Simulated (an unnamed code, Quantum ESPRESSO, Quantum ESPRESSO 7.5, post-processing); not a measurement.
# Ballistic transmission: Ir chain with one Na atom in line

Aim: the zero-bias transmission with pwcond for this junction: Ir chain with one Na atom in line.

Main program and level: Quantum ESPRESSO 7.5; plane-wave DFT, LDA, GBRV ultrasoft pseudopotentials (cross-check by the unnamed code with PAW datasets).

Report form: the programs' logs are mostly left out.

### Step 1. The structure

The cell holds 15 atoms: 14 Ir and 1 Na. Its edges and angles: a = 7.500 Å, b = 7.500 Å, c = 35.271 Å, α = 90.0°, β = 90.0°, γ = 90.0°. Regions: left lead, 7 atoms (7 Ir); channel, 1 atom (1 Na); right lead, 7 atoms (7 Ir). Vacuum lies along a and b. The structure is stacked along c, and the current runs across the ab planes.

### Step 2. SCF with pw.x

One periodic cell holds a stretch of lead, the junction and more lead; the atoms stay as built.

Input file scf.in:

```
&control
  prefix = 'scf'
  outdir = './out'
  pseudo_dir = './pseudo'
  calculation = 'scf'
  tprnfor = .true.
/
&system
  ibrav = 0
  nat = 15
  ntyp = 2
  ecutwfc = 34
  ecutrho = 170
  occupations = 'smearing'
  smearing = 'mv'
  degauss = 0.01
/
&electrons
  conv_thr = 1e-07
  mixing_beta = 0.25
  electron_maxstep = 120
  mixing_mode = 'local-TF'
/
ATOMIC_SPECIES
  Ir  192.2170  ir_lda_v1.2.uspp.F.UPF
  Na  22.9898  na_lda_v1.5.uspp.F.UPF
CELL_PARAMETERS angstrom
  7.50000000000000 0.00000000000000 0.00000000000000
  0.00000000000000 7.50000000000000 0.00000000000000
  0.00000000000000 0.00000000000000 35.27139999999999
ATOMIC_POSITIONS crystal
  Ir  0.500000000000 0.500000000000 0.000000000000
  Ir  0.500000000000 0.500000000000 0.065208639294
  Ir  0.500000000000 0.500000000000 0.130417278588
  Ir  0.500000000000 0.500000000000 0.195625917882
  Ir  0.500000000000 0.500000000000 0.260834557177
  Ir  0.500000000000 0.500000000000 0.326043196471
  Ir  0.500000000000 0.500000000000 0.391251835765
  Na  0.500000000000 0.500000000000 0.467395680353
  Ir  0.500000000000 0.500000000000 0.543539524941
  Ir  0.500000000000 0.500000000000 0.608748164235
  Ir  0.500000000000 0.500000000000 0.673956803529
  Ir  0.500000000000 0.500000000000 0.739165442823
  Ir  0.500000000000 0.500000000000 0.804374082118
  Ir  0.500000000000 0.500000000000 0.869582721412
  Ir  0.500000000000 0.500000000000 0.934791360706
K_POINTS automatic
  1 1 3 0 0 0
```

Run with:

```
OMP_NUM_THREADS=1 mpirun -n 4 pw.x -nk 1 -in scf.in > scf.out
```

This step gave:

| Quantity | Value |
| --- | --- |
| free energy | -35871.3063 eV |
| Fermi energy | -2.820 eV |

The run needed 34 iterations to bring the estimated error under 1e-07 Ry; the largest force on any atom, held or free, is 2.93 eV/Å.

### Step 3. Transmission with pwcond.x

prefixt takes both regions from one run: the lead from 0 to bdl, the scattering region from bdl to bds (units of alat). ikind = 1 puts the same lead on both sides. The program's T_tot counts both spins in a run without spin; the tables below give T per spin.

Input file cond.in:

```
&inputcond
  outdir = './out'
  prefixt = 'scf'
  tran_file = 'cond.dat'
  bdl = 0.6133333333
  bds = 4.7028533333
  ikind = 1
  ewind = 4.0
  epsproj = 1e-05
  nz1 = 7
  energy0 = 2.0
  denergy = -0.1
/
1
  0.00000000 0.00000000 1.00000000
41
```

Run with:

```
OMP_NUM_THREADS=1 mpirun -n 4 pwcond.x -in cond.in > cond.out
```

This step gave:

* lead channels at the Fermi level, one spin: 6
* transmission at the Fermi level, one spin: 0.3179
* conductance: 0.3179 G₀

Per spin. Table of open channels by energy, zero at the Fermi level:

| energy (eV) | open channels |
| --- | --- |
| -2.00 | 4 |
| -1.90 | 4 |
| -1.70 | 4 |
| -1.60 | 4 |
| -1.40 | 6 |
| -1.30 | 6 |
| -1.20 | 6 |
| -1.00 | 6 |
| -0.90 | 6 |
| -0.80 | 6 |
| -0.60 | 6 |
| -0.50 | 6 |
| -0.30 | 6 |
| -0.20 | 6 |
| -0.10 | 6 |
| 0.00 | 6 |
| 0.10 | 4 |
| 0.20 | 4 |
| 0.30 | 4 |
| 0.50 | 4 |
| 0.60 | 4 |
| 0.80 | 4 |
| 0.90 | 4 |
| 1.00 | 3 |
| 1.20 | 3 |
| 1.30 | 3 |
| 1.40 | 3 |
| 1.60 | 3 |
| 1.70 | 3 |
| 1.90 | 3 |
| 2.00 | 3 |

Per spin. Transmission against energy, zero at the Fermi level:

| energy (eV) | transmission |
| --- | --- |
| -2.00 | 0.0561 |
| -1.90 | 0.0770 |
| -1.70 | 0.0678 |
| -1.60 | 0.0723 |
| -1.40 | 0.107 |
| -1.30 | 0.128 |
| -1.20 | 0.139 |
| -1.00 | 0.135 |
| -0.90 | 0.146 |
| -0.80 | 0.164 |
| -0.60 | 0.197 |
| -0.50 | 0.236 |
| -0.30 | 0.270 |
| -0.20 | 0.284 |
| -0.10 | 0.302 |
| 0.00 | 0.318 |
| 0.10 | 0.327 |
| 0.20 | 0.332 |
| 0.30 | 0.333 |
| 0.50 | 0.345 |
| 0.60 | 0.354 |
| 0.80 | 0.372 |
| 0.90 | 0.374 |
| 1.00 | 0.411 |
| 1.20 | 0.466 |
| 1.30 | 0.492 |
| 1.40 | 0.518 |
| 1.60 | 0.572 |
| 1.70 | 0.599 |
| 1.90 | 0.653 |
| 2.00 | 0.676 |

The run is unpolarised; a magnetic state was not tried, may lie lower and would change T.

At no point does T exceed the number of channels.

### Step 4. Transmission with pwcond.x, with epsproj = 0.001

How much does a setting matter? One run is repeated with a change.

cond.w.in, as its differences from the input of step 3:

```diff
@@ -3,3 +3,3 @@
   prefixt = 'scf'
-  tran_file = 'cond.dat'
+  tran_file = 'cond.w.dat'
   bdl = 0.6133333333
@@ -8,3 +8,3 @@
   ewind = 4.0
-  epsproj = 1e-05
+  epsproj = 0.001
   nz1 = 7
```

Run with:

```
OMP_NUM_THREADS=1 mpirun -n 4 pwcond.x -in cond.w.in > cond.w.out
```

The changed values were drawn from a wide range, not chosen for quality; the comparison shows what they did here together.

Beside the run it was changed from:

| quantity | this run | unchanged run | difference |
| --- | --- | --- | --- |
| transmission at the Fermi level, one spin | 0.3169 | 0.3179 | -0.0011 |
| lead channels at the Fermi level, one spin | 6 | 6 | 0 |

Over all energies T moves by up to 0.014, at -2 eV, where the two runs count unlike lead channels.

The physical values in this table move by up to 0.34 %.

### Step 5. Cross-check with the unnamed code

A second code with its own PAW datasets, on the same atoms.

Level of this step: plane-wave DFT, LDA, unnamed-code PAW (unnamed code).

Input file input.yaml:

```yaml
crystal:
  lattice:
    - [7.5, 0.0, 0.0]
    - [0.0, 7.5, 0.0]
    - [0.0, 0.0, 35.2714]
  atoms:
    - { symbol: Ir, position: [0.5, 0.5, 0.0] }
    - { symbol: Ir, position: [0.5, 0.5, 0.0652086393] }
    - { symbol: Ir, position: [0.5, 0.5, 0.1304172786] }
    - { symbol: Ir, position: [0.5, 0.5, 0.1956259179] }
    - { symbol: Ir, position: [0.5, 0.5, 0.2608345572] }
    - { symbol: Ir, position: [0.5, 0.5, 0.3260431965] }
    - { symbol: Ir, position: [0.5, 0.5, 0.3912518358] }
    - { symbol: Na, position: [0.5, 0.5, 0.4673956804] }
    - { symbol: Ir, position: [0.5, 0.5, 0.5435395249] }
    - { symbol: Ir, position: [0.5, 0.5, 0.6087481642] }
    - { symbol: Ir, position: [0.5, 0.5, 0.6739568035] }
    - { symbol: Ir, position: [0.5, 0.5, 0.7391654428] }
    - { symbol: Ir, position: [0.5, 0.5, 0.8043740821] }
    - { symbol: Ir, position: [0.5, 0.5, 0.8695827214] }
    - { symbol: Ir, position: [0.5, 0.5, 0.9347913607] }
kpoints:
  mp_grid: { grid: [1, 1, 4] }
hamiltonian:
  xc: lda
scf:
  occupations: { method: fermi_dirac, width: 0.1 }
  convergence: { dr2_threshold: 1.0e-08 }
output:
  transmission:
    leads: [[0, 1]]
    e_range: [-2.0, 2.0]
    de: 0.05
    kmesh: [1, 1]
    reduced_basis: true
  write_potential: true
  write_density: true
  volumetric_format: npy
  elf: true
```

Run with:

```
dft run input.yaml --threads 4 --pin off --max-ram 8192MiB --backend cpu --events-out ev --progress --plain --runs-dir out
```

It took 55 s on 4 threads; peak memory 3.8 GiB; 3.5 min of CPU time.

Numbers from this step:

| Item | Value |
| --- | --- |
| free energy | -164687.6328 eV |
| energy at zero smearing | -164686.8328 eV |
| smearing term TS | 1.600 eV |
| Fermi energy | -2.713 eV |
| symmetry operations | 16 |
| transmission at the Fermi level, one spin | 0.3068 |
| step of the lead's Hamiltonian over a period | 38.4 meV |

Per spin. The transmission by energy, zero at the Fermi level:

energy (eV), transmission and a bar from the least value:
```
   -2.000      0.090 #
   -1.800      0.075 
   -1.600      0.080 
   -1.400      0.109 ##
   -1.200      0.130 ###
   -1.000      0.145 ###
   -0.800      0.176 #####
   -0.600      0.216 #######
   -0.400      0.249 ########
   -0.200      0.280 ##########
    0.000      0.307 ###########
    0.200      0.318 ############
    0.400      0.328 ############
    0.600      0.348 #############
    0.800      0.363 ##############
    1.000      0.410 ################
    1.200      0.467 ###################
    1.400      0.522 ######################
    1.600      0.578 #########################
    1.800      0.635 ###########################
    2.000      0.691 ##############################
```

Per spin. The open channels by energy, zero at the Fermi level:

| energy (eV) | open channels |
| --- | --- |
| -2.00 | 4 |
| -1.85 | 4 |
| -1.70 | 4 |
| -1.60 | 4 |
| -1.45 | 4 |
| -1.30 | 6 |
| -1.15 | 6 |
| -1.05 | 6 |
| -0.90 | 6 |
| -0.75 | 6 |
| -0.60 | 6 |
| -0.50 | 6 |
| -0.35 | 6 |
| -0.20 | 6 |
| -0.05 | 6 |
| 0.00 | 6 |
| 0.05 | 6 |
| 0.20 | 4 |
| 0.35 | 4 |
| 0.50 | 4 |
| 0.60 | 4 |
| 0.75 | 4 |
| 0.90 | 4 |
| 1.05 | 3 |
| 1.15 | 3 |
| 1.30 | 3 |
| 1.45 | 3 |
| 1.60 | 3 |
| 1.70 | 3 |
| 1.85 | 3 |
| 2.00 | 3 |

Electrostatic potential energy in the ca plane at fractional y = 0.500, with atoms of Ir and Na within 0.2 Å of it. With pseudopotentials it is smooth inside the atoms' cores, unlike the true potential.

Values in eV, 11 rows by 16 columns, each cell a mean:
```
  3   3   3   3   3   3   3   3   2   2   2   3   3   3   3   3
  3   3   3   3   3   3   3   3   2   2   2   3   3   3   3   3
  3   3   3   3   3   3   3   2   1   1   1   2   3   3   3   3
 -2  -1  -3   0  -4   0  -3  -2   0  -3  -1  -1  -3   0  -4   0
-36 -22 -46 -14 -48 -18 -40 -28  -5 -28  -6 -26 -42 -16 -49 -15
-55 -37 -66 -27 -68 -32 -60 -45 -10 -59 -11 -42 -62 -30 -69 -28
-23 -13 -31  -8 -32 -11 -26 -18  -3 -15  -4 -16 -27  -9 -33  -8
  1   1   0   2   0   1   0   0   0  -1   0   0   0   1   0   2
  3   3   3   3   3   3   3   2   2   1   2   2   3   3   3   3
  3   3   3   3   3   3   3   3   2   2   2   3   3   3   3   3
  3   3   3   3   3   3   3   3   2   2   2   3   3   3   3   3
```
Columns run along c (16.0 Å, from fractional 0.20 to 0.66 of the cell; values clipped at the 3rd and 97th percentile), rows up along a (7.5 Å). Atoms in or near the plane, at fractional coordinates: Ir at (0.26, 0.50), Ir at (0.33, 0.50), Ir at (0.39, 0.50), Na at (0.47, 0.50), Ir at (0.54, 0.50), Ir at (0.61, 0.50).

ELF in the ca plane at fractional y = 0.500, with atoms of Ir and Na within 0.2 Å of it. It is the smooth field of the valence electrons, not physical close to the nuclei.

Ten even steps from '0' (0.00) to '9' (0.65), each cell a mean:
```
00000000000000000001000000000000110000000000
00000000000000000001100000000001110000000000
00000000000000000011111000000011111000000000
11111111111111101122222100001122222110111111
22222232222222222333433210001333433222222222
43333444444443333444444310002444444433344444
44444454454454445455444200001454554444454455
75454676554676455577544114420344676554577555
98546999655999656899854148871246999655899755
79658969757969856978963176483248969856968955
99557989656989756989953167682247989755989855
96545897555798555799644127841345898554798555
54444554554565455555444201101454555554455455
44444444444444344445444300002454554443444444
33323333333333223344444310002344443322333333
21111222111221111223332100001233332111122211
10000111000110000112221100000112211000011000
00000000000000000011110000000011110000000000
00000000000000000001100000000000110000000000
00000000000000000011000000000000110000000000
```
Columns run along c (16.0 Å, from fractional 0.20 to 0.66 of the cell), rows up along a (7.5 Å). Atoms in or near the plane, at fractional coordinates: Ir at (0.26, 0.50), Ir at (0.33, 0.50), Ir at (0.39, 0.50), Na at (0.47, 0.50), Ir at (0.54, 0.50), Ir at (0.61, 0.50).

The unnamed code finds T = 0.307 against pwcond's 0.318.

### Step 6. All levels side by side

All levels:

| step | T at the Fermi level (per spin) | conductance (G0) | r.m.s. T(E) from the first | CPU time of the step (s) | peak memory (GiB) |
| --- | --- | --- | --- | --- | --- |
| unnamed code | 0.3068 | - | 0 | 208.2 | 3.761 |
| pwcond | 0.3179 | 0.3179 | 0.009899 | - | - |
| pwcond, changed setting | 0.3169 | 0.3169 | 0.01076 | - | - |

Per spin. The transmission by energy, zero at the Fermi level:

| energy (eV) | unnamed code | pwcond | pwcond, changed setting |
| --- | --- | --- | --- |
| -2.00 | 0.0895 | 0.0561 | 0.0419 |
| -1.80 | 0.0745 | 0.0692 | 0.0695 |
| -1.60 | 0.0799 | 0.0723 | 0.0714 |
| -1.40 | 0.109 | 0.107 | 0.105 |
| -1.20 | 0.130 | 0.139 | 0.138 |
| -1.00 | 0.145 | 0.135 | 0.133 |
| -0.90 | 0.158 | 0.146 | 0.145 |
| -0.70 | 0.196 | 0.210 | 0.203 |
| -0.50 | 0.233 | 0.236 | 0.234 |
| -0.30 | 0.263 | 0.270 | 0.268 |
| -0.10 | 0.294 | 0.302 | 0.300 |
| 0.00 | 0.307 | 0.318 | 0.317 |
| 0.10 | 0.314 | 0.327 | 0.326 |
| 0.30 | 0.322 | 0.333 | 0.330 |
| 0.50 | 0.337 | 0.345 | 0.342 |
| 0.70 | 0.357 | 0.363 | 0.361 |
| 0.90 | 0.376 | 0.374 | 0.377 |
| 1.00 | 0.410 | 0.411 | 0.406 |
| 1.20 | 0.467 | 0.466 | 0.465 |
| 1.40 | 0.522 | 0.518 | 0.519 |
| 1.60 | 0.578 | 0.572 | 0.573 |
| 1.80 | 0.635 | 0.626 | 0.628 |
| 2.00 | 0.691 | 0.676 | 0.680 |

### Step 7. A check by hand

G = 0.318 × 77.48 µS = 24.6 µS a cell, a resistance of 40.6 kΩ.

### Step 8. What came out

```yaml
conductance_from_t_at_the_fermi_level_a_cell: 0.318 G₀
lead_channels_per_spin: 6.00
the_same_conductance_by_dft: 0.307 G₀
```

**Reading.** The junction conducts 0.318 G₀ a cell at the Fermi level (LDA, GBRV ultrasoft). At the Fermi level the junction passes 5.3 % of what the leads offer. At the Fermi level pwcond and the unnamed code differ by 3.6 %, a close match. The unnamed code finds a step of 38 meV across the lead's period inside the junction cell: the lead is too short to be bulk-like, which bears on both codes. Over -2 to 2 eV, T lies between 0.056 and 0.68 per spin. The geometry is as built, not relaxed, and the leads are short. The chain ran without spin polarisation; chains of d metals can be magnetic. Spin-orbit coupling is left out; depending on the atoms that carry the levels of interest, it can split and shift them by tenths of an eV to an eV or more.

[Logs are printed without paths, hosts, clocks, repeated set-up lines and the standing remarks that a program may print on its own settings, such as how far it seeks lower states.]

[Hosts, paths, dates, database ids (printed as entryN), source tags and the programs' standing remarks are cut or masked in the printed files.]

[Maps of the electrostatic potential energy from the unnamed code leave out the sawtooth potential of an applied field or a dipole correction, so their vacuum need not be flat; planar profiles and work functions include it.]
